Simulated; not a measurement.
## Fe(100) / 1 layer Ag(100) / Fe(100): resistance against film thickness

Aim: what a thin film of another metal adds to the resistance, first Fe(100) / 1 layer Ag(100) / Fe(100).

Program: an electronic-structure code. Level of theory: plane-wave DFT, PBEsol, PAW files, collinear spin; ballistic transport by layer matching (Landauer), zero bias; PAW set soft_1. Results are calculated unless marked as measured.

## (1) Set-up

The cell holds 14 atoms: 13 Fe and 1 Ag. Cell: a = 2.866 Å, b = 2.866 Å, c = 20.708 Å, α = 90.0°, β = 90.0°, γ = 90.0°. It derives from Fe and Ag. Regions: lead, 13 atoms (13 Fe); films, 1 atom (1 Ag). The structure is stacked along c, and the current runs across the ab planes.

## (2) With 1 layer

The film is laid into the lead at the lead's in-plane lattice, and the cell closes on the lead's own image. The mesh across the current, 26×26, is finer than the density's, because channels open and close sharply across the zone. Energies from -1 to 1 eV in steps of 0.036 eV cover the slope of the Fermi function at 300 K, so the program can form a conductance.

input.yaml

```yaml
crystal:
  lattice:
    - [2.8665, 0.0, 0.0]
    - [0.0, 2.8665, 0.0]
    - [0.0, 0.0, 20.708095251]
  atoms:
    - { symbol: Fe, position: [0.0, 0.0, 0.0346060317], spin: 3.0 }
    - { symbol: Fe, position: [0.5, 0.5, 0.103818095], spin: 3.0 }
    - { symbol: Fe, position: [0.0, 0.0, 0.1730301583], spin: 3.0 }
    - { symbol: Fe, position: [0.5, 0.5, 0.2422422217], spin: 3.0 }
    - { symbol: Fe, position: [0.0, 0.0, 0.311454285], spin: 3.0 }
    - { symbol: Fe, position: [0.5, 0.5, 0.3806663483], spin: 3.0 }
    - { symbol: Ag, position: [0.0, 0.0, 0.4653939683] }
    - { symbol: Fe, position: [0.5, 0.5, 0.5501215883], spin: 3.0 }
    - { symbol: Fe, position: [0.0, 0.0, 0.6193336517], spin: 3.0 }
    - { symbol: Fe, position: [0.5, 0.5, 0.688545715], spin: 3.0 }
    - { symbol: Fe, position: [0.0, 0.0, 0.7577577783], spin: 3.0 }
    - { symbol: Fe, position: [0.5, 0.5, 0.8269698417], spin: 3.0 }
    - { symbol: Fe, position: [0.0, 0.0, 0.896181905], spin: 3.0 }
    - { symbol: Fe, position: [0.5, 0.5, 0.9653939683], spin: 3.0 }
magnetization:
  spin_polarized: true
kpoints:
  mp_grid: { grid: [13, 13, 2] }
hamiltonian:
  xc: pbesol
  pseudopotentials: { kind: paw, paw: { folder: soft_1 }, xc_functional: pbe }
scf:
  occupations: { method: fermi_dirac, width: 0.1 }
output:
  transmission: { leads: [[0, 1]], kmesh: [26, 26], e_range: [-1.0, 1.0], de: 0.036 }
  write_potential: true
  write_density: true
  volumetric_format: npy
  elf: true
```

The run is started by

```sh
dft run input.yaml --threads 4 --pin off --max-ram 8192MiB --backend cpu --events-out ev --progress --plain --runs-dir out
```

Numbers of over 12 decimals in the logs are rounded to 6 here.

Log:

```text
Engine: dft, aarch64-unknown-linux-gnu
Pseudopotentials: kind: paw
Pseudopotential: Fe, paw, valence charge 16, recommended cutoff 420 eV (normal), soft_1/Fe.paw
Pseudopotential: Ag, paw, valence charge 19, recommended cutoff 420 eV (normal), soft_1/Ag.paw
Functional definition: PBEsol
  exchange = pbesol_x
  correlation = pbesol_c
Crystal: 14 atoms, lattice volume = 170.155 Å³
Basis set: ecut = 420 eV, 3313 PW (Γ)
Bands: 160, of which v1, the nominal top of the filled ones, is band 114 counted from 1 (113 counted from 0)
Symmetry: 16 space group operations
Space group: P4/mmm (ITA 123), of the structure as read, at distance tolerance 5.5e-5 Å
Magnetic group: BNS 123.339 (UNI 999), of the structure as read, at distance tolerance 5.5e-5 Å
k-points: 56 of 338
Non-local potential: Fe, projectors of the file, l = 0: 3, l = 1: 2, l = 2: 3, l = 3: 1
Non-local potential: Ag, projectors of the file, l = 0: 3, l = 1: 2, l = 2: 2, l = 3: 1
PAW form: soft (Blöchl's): semilocal exchange-correlation on the pseudo side does not see the compensation charge
PAW frozen core: Fe, regenerated for the run's functional, and the local potential with it (the file was generated under x = pbe(κ = 0.804, μ = 0.219515), c = pbe(β = 0.066725))
PAW frozen core: Ag, regenerated for the run's functional, and the local potential with it (the file was generated under x = pbe(κ = 0.804, μ = 0.219515), c = pbe(β = 0.066725))
PAW one-centre angular grid: Fe, 590 points (default); XC on 64 Gauss nodes
PAW one-centre angular grid: Ag, 590 points (default); XC on 64 Gauss nodes
Initial density: superposition of atomic densities (chi_scale 0.1, normalization cell)
Starting moments: Σ|m| = 39 μB on 13 of 14 sites
Initial wavefunctions: pseudopotential atomic-orbital guess
Functional: x = pbesol(κ = 0.804, μ = 0.123457), c = pbesol(β = 0.046)
SCF iter   1: F=—  HF=-65358.491449 eV  |F-HF|=—  |Δ(HF+E_count)|=         —  Δρ=9.53e-2 (↑9.53e-2 ↓7.63e-2)  dr2=1.12e2  dr2_m=3.93e0  M=30.926 μB ∫|m|=31.361 μB  β_m=0.30  ethr=3.10e-3  ⟨swp⟩=4.7  Hψ=55067  notcnv=0  defer=764
Mixer restart at iter 1: flushing history
preconditioner: auto → Kerker (q_TF=auto, 2.863 Å⁻¹)  [metal: Δε(μ)=0.004 eV  Ē_g=8.160 eV  σ=0.100 eV  W_gap=0.01  n_scr=70 (ndim 8)  ℏωp=30.5 eV  f_vac=0.000  D(μ)=13.81/eV (n_scr^D=168)]
spin=Collinear: Kerker preconditioning applied to the charge; magnetization (m = ρ↑ − ρ↓) channel mixes plain (no charge-response kernel on spin).
SCF iter   2: F=—  HF=-65351.607287 eV  |F-HF|=—  |Δ(HF+E_count)|=    6.88e0  Δρ=3.94e-2 (↑3.36e-2 ↓3.94e-2)  dr2=4.36e1  dr2_m=1.25e0  M=31.942 μB ∫|m|=32.611 μB  β_m=0.38  ethr=3.10e-3  ⟨swp⟩=2.3  Hψ=35901  notcnv=0  defer=2155
SCF iter   3: F=—  HF=-65354.080828 eV  |F-HF|=—  |Δ(HF+E_count)|=    2.47e0  Δρ=1.82e-2 (↑1.30e-2 ↓1.82e-2)  dr2=3.00e1  dr2_m=2.03e-1  M=32.059 μB ∫|m|=33.066 μB  β_m=0.48  ethr=3.10e-3  ⟨swp⟩=2.0  Hψ=21919  notcnv=0  defer=2170
SCF iter   4: F=—  HF=-65356.121010 eV  |F-HF|=—  |Δ(HF+E_count)|=    2.04e0  Δρ=1.00e-2 (↑7.31e-3 ↓1.00e-2)  dr2=1.04e1  dr2_m=5.11e-2  M=31.258 μB ∫|m|=32.577 μB  β_m=0.52  ethr=3.10e-3  ⟨swp⟩=2.3  Hψ=22058  notcnv=0  defer=2193
SCF iter   5: F=—  HF=-65355.989980 eV  |F-HF|=—  |Δ(HF+E_count)|=   1.31e-1  Δρ=1.09e-2 (↑7.96e-3 ↓1.09e-2)  dr2=4.11e0  dr2_m=4.68e-2  M=31.118 μB ∫|m|=32.493 μB  β_m=0.48  ethr=3.10e-3  ⟨swp⟩=2.0  Hψ=22880  notcnv=0  defer=2230
SCF iter   6: F=—  HF=-65355.913358 eV  |F-HF|=—  |Δ(HF+E_count)|=   7.66e-2  Δρ=8.33e-3 (↑8.33e-3 ↓7.95e-3)  dr2=2.53e-1  dr2_m=6.81e-2  M=30.394 μB ∫|m|=31.794 μB  β_m=0.74  ethr=1.81e-3  ⟨swp⟩=2.0  Hψ=20270  notcnv=0  defer=2247
SCF iter   7: F=—  HF=-65355.895271 eV  |F-HF|=—  |Δ(HF+E_count)|=   1.81e-2  Δρ=8.42e-3 (↑8.42e-3 ↓4.56e-3)  dr2=2.95e-1  dr2_m=2.10e-2  M=30.493 μB ∫|m|=31.899 μB  β_m=0.60  ethr=1.12e-4  ⟨swp⟩=2.0  Hψ=30403  notcnv=0  defer=2260
SCF iter   8: F=—  HF=-65355.893244 eV  |F-HF|=—  |Δ(HF+E_count)|=   2.03e-3  Δρ=2.31e-3 (↑2.31e-3 ↓9.70e-4)  dr2=5.70e-2  dr2_m=1.89e-3  M=30.358 μB ∫|m|=31.770 μB  β_m=0.57  ethr=1.12e-4  ⟨swp⟩=2.0  Hψ=29297  notcnv=0  defer=2260
SCF iter   9: F=—  HF=-65355.894985 eV  |F-HF|=—  |Δ(HF+E_count)|=   1.74e-3  Δρ=9.30e-4 (↑9.30e-4 ↓8.51e-4)  dr2=6.19e-3  dr2_m=5.74e-4  M=30.417 μB ∫|m|=31.828 μB  β_m=0.78  ethr=2.51e-5  ⟨swp⟩=1.5  Hψ=19597  notcnv=0  defer=2260
[...]
SCF iter  13: F=—  HF=-65355.896323 eV  |F-HF|=—  |Δ(HF+E_count)|=   1.19e-5  Δρ=1.04e-4 (↑1.04e-4 ↓5.36e-5)  dr2=3.99e-5  dr2_m=3.53e-6  M=30.413 μB ∫|m|=31.829 μB  β_m=0.70  ethr=7.01e-8  ⟨swp⟩=2.0  Hψ=22583  notcnv=0  defer=2260
SCF iter  14: F=—  HF=-65355.896321 eV  |F-HF|=—  |Δ(HF+E_count)|=   2.11e-6  Δρ=4.54e-5 (↑4.54e-5 ↓4.01e-5)  dr2=3.47e-5  dr2_m=7.75e-7  M=30.411 μB ∫|m|=31.827 μB  β_m=0.60  ethr=1.76e-8  ⟨swp⟩=2.0  Hψ=24986  notcnv=0  defer=2260
SCF iter  15: F=—  HF=-65355.896321 eV  |F-HF|=—  |Δ(HF+E_count)|=   4.45e-7  Δρ=2.13e-5 (↑2.13e-5 ↓1.66e-5)  dr2=1.05e-5  dr2_m=1.06e-7  M=30.412 μB ∫|m|=31.828 μB  β_m=0.66  ethr=1.53e-8  ⟨swp⟩=1.0  Hψ=17920  notcnv=0  defer=2260
SCF iter  16: F=—  HF=-65355.896321 eV  |F-HF|=—  |Δ(HF+E_count)|=   1.10e-7  Δρ=1.06e-5 (↑7.65e-6 ↓1.06e-5)  dr2=1.34e-6  dr2_m=4.69e-8  M=30.412 μB ∫|m|=31.828 μB  β_m=0.73  ethr=4.61e-9  ⟨swp⟩=1.0  Hψ=17944  notcnv=0  defer=2260
SCF iter  17: F=—  HF=-65355.896321 eV  |F-HF|=—  |Δ(HF+E_count)|=   6.51e-8  Δρ=8.80e-6 (↑8.80e-6 ↓5.34e-6)  dr2=4.47e-7  dr2_m=3.38e-8  M=30.412 μB ∫|m|=31.828 μB  β_m=0.77  ethr=5.89e-10  ⟨swp⟩=1.8  Hψ=21250  notcnv=0  defer=2260
SCF iter  18: F=—  HF=-65355.896321 eV  |F-HF|=—  |Δ(HF+E_count)|=   1.43e-8  Δρ=5.44e-6 (↑5.02e-6 ↓5.44e-6)  dr2=3.55e-7  dr2_m=2.40e-9  M=30.412 μB ∫|m|=31.828 μB  β_m=0.74  ethr=1.97e-10  ⟨swp⟩=2.0  Hψ=22846  notcnv=0  defer=2260
SCF iter  19: F=—  HF=-65355.896321 eV  |F-HF|=—  |Δ(HF+E_count)|=   1.01e-8  Δρ=6.71e-6 (↑6.71e-6 ↓4.39e-6)  dr2=7.77e-7  dr2_m=1.57e-8  M=30.412 μB ∫|m|=31.828 μB  β_m=0.58  ethr=1.56e-10  ⟨swp⟩=1.6  Hψ=19790  notcnv=0  defer=2260
SCF iter  20: F=—  HF=-65355.896321 eV  |F-HF|=—  |Δ(HF+E_count)|=   1.28e-8  Δρ=2.75e-6 (↑1.98e-6 ↓2.75e-6)  dr2=1.48e-7  dr2_m=3.49e-9  M=30.412 μB ∫|m|=31.828 μB  β_m=0.79  ethr=1.56e-10  ⟨swp⟩=1.0  Hψ=17920  notcnv=0  defer=2260
SCF iter  21: F=—  HF=-65355.896321 eV  |F-HF|=—  |Δ(HF+E_count)|=   3.15e-9  Δρ=1.39e-6 (↑1.39e-6 ↓7.37e-7)  dr2=2.28e-8  dr2_m=4.90e-10  M=30.412 μB ∫|m|=31.828 μB  β_m=0.60  ethr=6.53e-11  ⟨swp⟩=1.0  Hψ=17920  notcnv=0  defer=2260
SCF iter  22: F=-65355.896321 eV  HF=-65355.896321 eV  |F-HF|=2.78e-8  |Δ(HF+E_count)|=  2.55e-10  Δρ=1.93e-6 (↑1.30e-6 ↓1.93e-6)  dr2=2.85e-8  dr2_m=8.33e-10  M=30.412 μB ∫|m|=31.828 μB  ethr=1.01e-11  ⟨swp⟩=8.4  Hψ=71830  notcnv=0
SCF 1 converged in 22 iterations: F = -65355.896321 eV  dr2 = 2.85e-8
  greatest PAW one-centre occupation: 1.002 electrons in one spin orbital (limit 2), on the Ag atom at site 6 (counted from 0), in its partial waves of l = 0
transmission: 693 of 6930 steps passed
transmission: 1386 of 6930 steps passed
[...]
transmission: 6930 of 6930 steps passed
SCF converged after 22 iterations
Magnetization: 30.4123 μB (128.7061 up, 98.2939 down)
Absolute magnetization: 31.8307 μB (∫|ρ↑−ρ↓|, with the PAW one-centre terms)
Spin contamination: 0.5339 ħ² per cell (⟨S²⟩ above its minimum at these occupations)
Per-site moments (μB) at R_I (Å): [(2.270277, 1.024016), (2.275007, 1.024016), (2.288684, 1.024016), (2.349498, 1.024016), (2.377669, 1.024016), (2.697706, 1.024016), (0.061171, 1.105842), (2.697706, 1.024016), (2.377669, 1.024016), (2.349498, 1.024016), (2.288684, 1.024016), (2.275007, 1.024016), (2.270277, 1.024016), (2.264868, 1.024016)]
Free energy (F): -65355.896321 eV
Harris-Foulkes:  -65355.896321 eV  (|F-HF|=2.78e-8)
Internal energy: -65355.411928 eV  (E = F + TS)
E sigma→0 (E₀):  -65355.654124 eV
Entropy (-TS):   -0.484392 eV (-34.599 meV/atom)
Fermi energy:    17.515127 eV
--- Per-component energies (eV) ---
  E_band       = -3176.955942
  E_kinetic    = 4750.176050
  E_local      = -30587.346443  (includes V_loc(G=0)·N_el)
  E_nonlocal   = 3820.864185
  E_hartree    = 12792.721947
  E_xc         = -1582.099456
  E_vxc        = -2037.463463  (∫ρ·V_xc dr)
  E_paw        = -21444.602161  (= ΣΔE_a)
  E_vpaw       = -4708.612423  (= ΣTr[D̂ρ^β])
  E_aug_tail   = -0.012964  (compensation charges beyond the density's cutoff)
  E_ewald      = -33107.765452
  E_core_change = 2.652366  (= ΣΔE_core)
  E_smearing   = -0.484392  (= −TS)
  E_closure    = 0.000000  (closes the sum)
  Σ components = -65355.896321   (vs F -65355.896321, Δ=0.00e0)
--- Band table (eV; the first three rows and the last of 112) ---
  k-point 0 ↑: bands = [... 110 lower, 16.2596, 16.2596, 16.2932, 16.4167, 16.4814, 16.5252, 16.5252, 16.5538, ... 42 higher]
  k-point 1 ↑: bands = [... 110 lower, 16.2193, 16.2665, 16.2709, 16.4150, 16.4978, 16.5244, 16.5704, 16.6110, ... 42 higher]
  k-point 2 ↑: bands = [... 110 lower, 16.2731, 16.2757, 16.2897, 16.4033, 16.4523, 16.4702, 16.5330, 16.5577, ... 42 higher]
  k-point 55 ↓: bands = [... 110 lower, 19.3405, 19.3508, 19.3949, 19.4044, 19.4191, 19.4245, 19.4257, 19.4347, ... 42 higher]
--- Transmission ---
  basis      : 69 plane waves across, 33 finite elements along
  points     : 105, standing for a mesh of 26 x 26
  filling    : by the input's occupations and mesh, since the crystals that have channels conduct as metals do. If one of these is a semiconductor, that mesh has misplaced its level
  energies   : 56 from -1.000000 to 0.980000 eV about the Fermi level, 0.036000 eV apart; the leads are filled to 0.000000 eV, and channels, transmission and decay are at 0.008000 eV
  crystal 0  : Fe2, at the sites [0, 1], period 2.8665 Å, over 18.63 Å; its Hamiltonian steps by up to 5.7 meV
    offset         : up to 0.0000 Å between an atom of the period and one for which it stands
    filled         : 15.0 meV over the level at which it is neutral
    channels       : 1.943787e0 up, 8.964497e-1 down
    conductance    : 1.3572e15 S/m² at 300 K; may be off by some 0.0 % by where its bands' edges are placed, 2.9 % from the k-mesh, 1.4 % from the distance to neutral
    slowest decay  : 0.0358 /Å at (0.4615, 0.1154)
  junction   : crystal 0 to crystal 0, 0.00 to 17.84 Å
    transmission   : 8.752089e-1 up, 2.506832e-1 down
    conductance    : 5.3458e14 S/m² at 300 K (5.4187e14 on every other point, 5.3330e14 on every other energy)
    error estimate : 0.2 % from the energy spacing and 0.0 % from band edges of the leads and from resonances (wavevectors taken as independent; lower de), 4.9 % from the k-mesh, 104.1 % from the steps of its leads' Hamiltonians or their offsets (lay more layers), 0.4 % from the distance to neutral
    resistance     : 1.0944e-3 Ω µm² beyond half of each lead's own
```

The job ended after 12 min (4 threads of Arm Neoverse V1, shared host; peak memory 2.4 GiB).

This step gave:

```
free energy                                                                : -65355.8963 eV
energy at zero smearing                                                    : -65355.6541 eV
Fermi energy                                                               : 17.52 eV
magnetization                                                              : 30.41 μB
absolute magnetization                                                     : 31.83 μB
cell area                                                                  : 8.217 Å²
step of the lead's potential                                               : 5.7 meV
ballistic conductance of the lead                                          : 1.36e15 S/m²
estimated errors of the lead's conductance                                 : 0, 2.9, 1.4 % (band edges, k-mesh, distance from neutral)
lead conductance per cell                                                  : 1.439 G₀
conductance of the junction                                                : 5.35e14 S/m²
junction conductance per cell                                              : 0.5669 G₀
estimated errors of the junction's conductance                             : 0.2, 0, 4.9, 104.1, 0.4 % (energy step, band edges, k-mesh, leads' steps, distance from neutral)
area resistance that the stack adds (contact term taken off, spin by spin) : 1.094 fΩ m²
```

Per spin. Table of transmission, zone mean by energy, zero at the Fermi level:

```
energy (eV)   T up  T down
     -1.000  0.519   0.489
     -0.928  0.587   0.504
     -0.856  0.659   0.511
     -0.784  0.801   0.571
     -0.712  0.819   0.583
     -0.676  0.855   0.577
     -0.604  0.833   0.561
     -0.532  0.834   0.529
     -0.460  0.796   0.501
     -0.388  0.833   0.474
     -0.316  0.846   0.438
     -0.244  0.843   0.424
     -0.172  0.838   0.408
     -0.100  0.872   0.317
     -0.028  0.889   0.256
      0.008  0.875   0.251
      0.080  0.877   0.240
      0.152  0.871   0.258
      0.224  0.886   0.212
      0.296  0.884   0.194
      0.368  0.897   0.128
      0.440  0.932   0.133
      0.512  0.971   0.113
      0.584  0.994  0.0990
      0.656  0.993   0.125
      0.692   1.00   0.131
      0.764   1.00   0.145
      0.836   1.00   0.157
      0.908  0.998   0.166
      0.980   1.01   0.169
```

Per spin. Table of open channels, zone mean by energy, zero at the Fermi level:

```
energy (eV)  lead up  lead down
     -1.000     2.78       2.38
     -0.892     2.66       2.50
     -0.820     2.69       2.75
     -0.712     2.43       2.64
     -0.640     2.30       2.57
     -0.532     2.30       2.15
     -0.424     2.20       1.88
     -0.352     2.22       1.63
     -0.244     2.13       1.15
     -0.136     2.13       1.00
     -0.064     2.13      0.938
      0.008     1.94      0.896
      0.044     1.88      0.861
      0.116     1.57      0.879
      0.224     1.24      0.879
      0.332     1.02      0.885
      0.404     1.02      0.950
      0.512     1.07       1.01
      0.620     1.10       1.19
      0.692     1.12       1.34
      0.800     1.13       1.75
      0.872     1.13       1.95
      0.980     1.15       2.15
```

Transmission over k1 and k2. At 0.0080 eV from the Fermi level, spin up.

Ten even steps from '_' (0.00) to '@' (1.45):
```
@@@@::::..**********************************..::::@@
%%::::..::==++++**********************++++==::..::::
##::..::==++++**************************++++==::..::
==..::==++++******************************++++==::..
..**==++++**********************************++++==**
__**++++******##**********************##******++++**
__**++******######******************######******++**
__************####******************####************
__**************************************************
__**************************************************
__**************************************************
__**************************************************
__**************************************************
__**************************************************
__**************************************************
__**************************************************
__**************************************************
__************####******************####************
__**++******######******************######******++**
__**++++******##**********************##******++++**
..**==++++**********************************++++==**
==..::==++++******************************++++==::..
##::..::==++++**************************++++==::..::
%%::::..::==++++**********************++++==::..::::
@@@@::::..**********************************..::::@@
@@@@%%##==..______________________________..==##%%@@
```
Columns: k1 (b1) from -0.5 to 0.462; rows upwards: k2 (b2) from -0.5 to 0.462.

Open channels over k1 and k2. At 0.0080 eV from the Fermi level, spin up.

Values, 12 rows by 16 columns, each cell a mean:
```
1.79 1.12 1.33 1.96 1.36 1.00 1.25 2.64 3.00 2.12 1.00 1.02 1.72 1.79 1.13 1.28
1.67 1.57 2.00 2.00 1.97 1.33 1.46 3.00 3.00 2.69 1.00 1.69 2.00 2.00 1.91 1.33
1.06 1.80 2.00 2.00 2.00 1.86 1.71 3.00 3.00 2.73 1.48 1.98 2.00 2.00 1.95 1.77
0.38 1.04 1.48 1.79 2.00 2.00 2.16 2.88 3.00 2.66 2.00 2.00 1.98 1.69 1.25 1.00
0.38 1.59 1.77 1.82 2.24 2.21 2.18 2.39 2.44 2.51 2.00 2.36 2.05 1.77 1.77 1.30
1.66 2.96 3.00 3.00 3.00 2.96 2.46 2.91 3.67 2.49 2.71 2.99 3.00 3.00 3.00 2.91
0.74 2.63 2.85 2.85 2.90 2.71 2.28 2.64 2.79 2.67 2.25 2.89 2.87 2.85 2.85 2.28
0.38 1.00 1.08 1.30 1.88 2.00 2.04 2.44 2.85 2.24 2.00 2.00 1.70 1.15 1.02 1.00
0.47 1.30 1.86 2.00 2.00 2.00 2.09 3.00 3.00 2.81 1.89 2.00 2.00 2.00 1.63 1.23
1.60 1.93 2.00 2.00 2.00 1.64 1.50 3.00 3.00 2.69 1.12 1.94 2.00 2.00 2.00 1.81
1.62 1.19 1.82 2.00 1.70 1.08 1.46 3.00 3.00 2.69 1.00 1.28 1.88 2.00 1.57 1.06
1.97 1.57 1.50 1.68 0.70 0.54 0.57 1.26 2.18 0.88 0.54 0.54 0.98 1.79 1.47 1.75
```
Columns: k1 (b1) from -0.5 to 0.462; rows upwards: k2 (b2) from -0.5 to 0.462.

Transmission over k1 and k2. At 0.0080 eV from the Fermi level, spin down.

Values, 12 rows by 16 columns, each cell a mean:
```
1.31 0.89 0.00 0.00 0.00 0.00 0.31 1.52 1.55 1.20 0.00 0.00 0.00 0.00 0.23 1.15
0.00 0.00 0.00 0.00 0.00 0.05 0.11 0.64 0.54 0.34 0.09 0.01 0.00 0.00 0.00 0.00
0.00 0.00 0.00 0.00 0.01 0.14 0.08 0.37 0.25 0.15 0.13 0.08 0.00 0.00 0.00 0.00
0.00 0.00 0.02 0.10 0.08 0.04 0.05 0.09 0.08 0.08 0.04 0.05 0.11 0.07 0.01 0.00
0.77 0.47 0.13 0.08 0.05 0.07 0.19 0.08 0.12 0.11 0.17 0.03 0.06 0.09 0.24 0.55
1.34 1.51 0.61 0.39 0.14 0.09 0.10 0.18 0.31 0.15 0.08 0.09 0.25 0.47 0.90 1.59
1.41 1.30 0.54 0.38 0.12 0.11 0.10 0.11 0.18 0.09 0.12 0.07 0.24 0.43 0.78 1.43
0.19 0.01 0.07 0.14 0.10 0.02 0.15 0.09 0.09 0.14 0.10 0.04 0.12 0.12 0.04 0.00
0.00 0.00 0.00 0.03 0.03 0.09 0.05 0.14 0.12 0.07 0.08 0.06 0.04 0.01 0.00 0.00
0.00 0.00 0.00 0.00 0.01 0.12 0.09 0.53 0.38 0.23 0.14 0.06 0.00 0.00 0.00 0.00
0.51 0.32 0.00 0.00 0.00 0.01 0.19 1.04 1.05 0.72 0.04 0.00 0.00 0.00 0.08 0.42
1.52 1.13 0.00 0.00 0.00 0.00 0.56 1.52 1.36 1.30 0.17 0.00 0.00 0.00 0.29 1.41
```
Columns: k1 (b1) from -0.5 to 0.462; rows upwards: k2 (b2) from -0.5 to 0.462.

(Continued in part 2 of 3.)

[Logs are printed without paths, hosts, clocks, repeated set-up lines and the standing remarks that a program may print on its own settings, such as how far it seeks lower states.]

[Hosts, paths, dates, database ids (printed as entryN), source tags and the programs' standing remarks are cut or masked in the printed files.]
